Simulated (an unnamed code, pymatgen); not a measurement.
# From a powder pattern to the unit cell

The list is the powder pattern of one crystalline phase, taken with neutrons of λ = 2.41 Å. It contains Mo, Y and Si.

Calculated pattern (pymatgen): kinematic powder neutron diffraction, constant wavelength, bound coherent scattering lengths of natural elements, Lorentz factor 1/(sin² θ cos θ), nuclear scattering alone, no thermal factor. Listed are lines of intensity 0.5 or more between 0° and 90°.

```tsv
2θ (°)	d (Å)	I
25.045	5.5574	3.1
37.959	3.7050	0.6
51.398	2.7788	0.8
51.399	2.7787	10.7
53.102	2.6958	27.9
58.003	2.4854	100.0
75.652	1.9649	56.7
75.653	1.9649	22.6
77.039	1.9349	32.1
81.154	1.8525	1.8
81.155	1.8525	3.5
```

Find the lattice, the cell and the symmetry.

The lines index on tetragonal axes, where 1/d² = (h² + k²)/a² + l²/c². Least squares over the listed lines gives 1/a² = 0.064754 and 1/c² = 0.008094 Å⁻².

```
2θ (°)  1/d² obs  hkl  1/d² calc
25.045   0.03238  002    0.03238
37.959   0.07285  101    0.07285
51.398   0.12951  110    0.12951
51.399   0.12951  004    0.12951
53.102   0.13760  103    0.13760
58.003   0.16189  112    0.16188
75.652   0.25901  200    0.25901
75.653   0.25902  114    0.25902
77.039   0.26711  105    0.26711
81.154   0.29139  202    0.29139
81.155   0.29140  006    0.29140
```

Cell: a = 3.9298 Å, c = 11.1149 Å; volume 171.6 Å³.

All indices obey h+k+l=2n, so the lattice is body-centred (I). The space group sets no further condition on zones or rows. Absences alone leave I4, I-4, I4/m, I422, I4mm, I-4m2, I-42m and I4/mmm; intensities must choose among them.

The lines alone don't give the cell's content. In the model, 2 formula units of YSi2Mo2 fill the cell, 17.2 Å³ a site, density 6.52 g/cm³.

The pattern was computed from this structure, YSi2Mo2, I4/mmm (no. 139):

| site | atom | x | y | z |
| --- | --- | --- | --- | --- |
| 4d | Mo | 1/2 | 0 | 1/4 |
| 2a | Y | 0 | 0 | 0 |
| 4e | Si | 1/2 | 1/2 | 0.1071 |

The structure is made up (other elements in a known structure type) and was relaxed with DFT (PBEsol) in that symmetry; it need not be stable.

Run times and hardware (YSi2Mo2), all on 4 threads of Arm Neoverse V2, shared host:

| program | run | level | atoms | k-mesh | cutoff | wall time |
| --- | --- | --- | --- | --- | --- | --- |
| pymatgen | neutron powder pattern | – | – | – | – | 0.98 s |
| unnamed code | cell relaxation | PBEsol | 5 | 9×9×9 | 420 eV | 16 s |

[Logs are printed without paths, hosts, clocks, repeated set-up lines and the standing remarks that a program may print on its own settings, such as how far it seeks lower states.]

[A formula made up here can match a known compound.]
